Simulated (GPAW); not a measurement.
# Calculated records

STM contrast on 1T-HfS2 monolayer. The cell holds 3 atoms: 2 S and 1 Hf. Its edges and angles: a = 3.653 Å, b = 3.653 Å, c = 20.896 Å, α = 90.0°, β = 90.0°, γ = 120.0°. Vacuum lies along c. The calculation used GPAW, PAW setups; slab in vacuum (and 1 further level or step) in GPAW 26.7.0, with mode pw, cutoff 400 eV, PBE, k mesh (9, 9), fermi-dirac smearing, smearing width 0.05 eV, nbands 160, dipole on, probe 6.8 Å, height 4 Å, vac 9 Å, STM (-1.5, 2) V in one of its runs. The work function, both faces (Fermi level placed in the gap by the smearing) is 5.79 eV, the ionisation energy from the upper face (highest filled level on the mesh) is 6.43 eV and the electron affinity from the upper face (lowest empty Kohn-Sham level on the mesh) is 5.09 eV. The dipole along the normal is -2.2e-4 e Å, the corrugation at -1.5 V is 0.184 Å and the corrugation at 2 V is 0.325 Å. It took 3 runs, 7.2 min in all on 1 thread of Arm Neoverse V2, shared host (the runs of this entry). The corrugation at constant current is largest at 2 V, where the tip height varies by 0.32 Å over the cell. Negative sample bias images filled states, positive bias empty ones. The levels nearest the Fermi level on the mesh lie 1.34 eV apart, so the slab is gapped there: the smearing puts the Fermi level inside the gap, and from either face the ionisation energy is the work function plus 0.64 eV. Both are Kohn-Sham levels on the mesh, and semilocal gaps are too small, so the affinity tends to come out too large and the ionisation energy too small. The images are of Tersoff-Hamann type: an s-wave tip, no tip-sample forces, heights closer than in a microscope. The layer's cell and atoms come from the relaxation; spin-orbit coupling and temperature are left out.

```xyz
3
Lattice="3.6530 0.0000 0.0000 -1.8265 3.1636 0.0000 0.0000 0.0000 20.8965" Properties=species:S:1:pos:R:3
S     1.8265    1.0545    9.0000
Hf    0.0000    0.0000   10.4482
S     0.0000    2.1091   11.8965
```

[Logs are printed without paths, hosts, clocks, repeated set-up lines and the standing remarks that a program may print on its own settings, such as how far it seeks lower states.]

[Hosts, paths, dates, database ids (printed as entryN), source tags and the programs' standing remarks are cut or masked in the printed files.]
